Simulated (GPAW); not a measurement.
```
! title: A 8-layer slab of Li(100) in an electric field
! method: GPAW, PAW setups; slab in vacuum (and 2 further levels or steps)
! program: GPAW 26.7.0
! settings of one run: mode pw, cutoff 400 eV, PBE, k mesh (9, 9), fermi-dirac smearing, smearing width 0.1 eV, nbands 300, dipole on, probe 4.8 Å
! cost: 9 runs, 25 min in all on 1 thread of Intel Xeon Platinum 8259CL at 2.50GHz (Skylake/Cascade Lake), shared host (the runs of this entry)
! notes: The in-plane lattice was kept as typed, which isn’t the functional’s own and leaves some strain; spin-orbit coupling and temperature are left out.
! work function, upper and lower face: 2.981 and 2.992 eV
! dipole along the normal: 8.9e-4 e Å
! induced dipole per field: 1.08 e Å per V/Å
! out-of-plane polarisability per area, α/(ε0 A): 16.0 Å
CELL_PARAMETERS angstrom
3.49000 0.00000 0.00000
0.00000 3.49000 0.00000
0.00000 0.00000 26.21500
ATOMIC_POSITIONS crystal
Li 0.50000 0.50000 0.26702
Li 0.00000 0.00000 0.33359
Li 0.50000 0.50000 0.40015
Li 0.00000 0.00000 0.46672
Li 0.50000 0.50000 0.53255
Li 0.00000 0.00000 0.59746
Li 0.50000 0.50000 0.65945
Li 0.00000 0.00000 0.72571
```

[Logs are printed without paths, hosts, clocks, repeated set-up lines and the standing remarks that a program may print on its own settings, such as how far it seeks lower states.]

[Hosts, paths, dates, database ids (printed as entryN), source tags and the programs' standing remarks are cut or masked in the printed files.]
